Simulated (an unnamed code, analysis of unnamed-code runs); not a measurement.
C (Fd-3m):N_C (0), core-level shifts. The cell holds 64 atoms: 63 C and 1 N. Cell: a = 7.063 Å, b = 7.063 Å, c = 7.063 Å, α = 90.0°, β = 90.0°, γ = 90.0°. It derives from C (space group Fd-3m). Nearest the centre at fractional (0.500, 0.500, 0.500): N57 at 0.20 Å, C61 at 1.52 Å, C16 at 1.52 Å, C38 at 1.53 Å, C23 at 1.76 Å, C58 at 2.47 Å, C60 at 2.47 Å, C27 at 2.47 Å. The calculation used plane-wave PAW DFT, LDA; core-level binding energies by total-energy differences with a full core hole, atom by atom in the unnamed code, with cutoff 420 eV, 1×1×1 k-mesh, smearing width 0.01 eV, host energy dense -242.993 eV/atom, host miss at planned k 0.0928279 eV/atom, planned k 1x1x1 Gamma-centred, labelled C_a: 0, N_b: 56, C_c: 60, C_d: 22, C_e: 57, C_f: 31, distances C_a: 6.108, N_b: 0.201, C_c: 1.515, C_d: 1.759, C_e: 2.468, C_f: 2.912 Å, cell from the host's, relaxed in a run of its own. The shift of C 1s on C23, 1.8 Å from the centre is -1.65 eV. The shift of C 1s on C61, 1.5 Å from the centre is +0.96 eV and the shift of C 1s on C58, 2.5 Å from the centre is +0.14 eV. The shift of C 1s on C32, 2.9 Å from the centre is -0.03 eV. It took 1 run, 50 s in all on 4 threads of Arm Neoverse V2, shared host (the runs of this entry). The largest shift is -1.65 eV, on C23: a lower binding energy, as for an atom that has gained charge or whose hole is screened by the defect's electrons. Total-energy differences hold the final-state screening. The far atom is only some ångströms off, so it stands for the bulk roughly; holes see their images. In doubt: the core-hole state may not be the lowest, which bears on core levels. The run is spin-polarised, with a total moment of 1.00 μB a cell (absolute 1.09). One k-point samples the zone, so gaps and level spacings can miss the band edges. Limits: sampling at the zone centre alone can move energies of charged and open-shell states by tenths of an eV or more in cells of this size; the images are only 7.1 Å apart; LDA makes the gap too small and tends to spread out bound carriers.

[Hosts, paths, dates, database ids (printed as entryN), source tags and the programs' standing remarks are cut or masked in the printed files.]
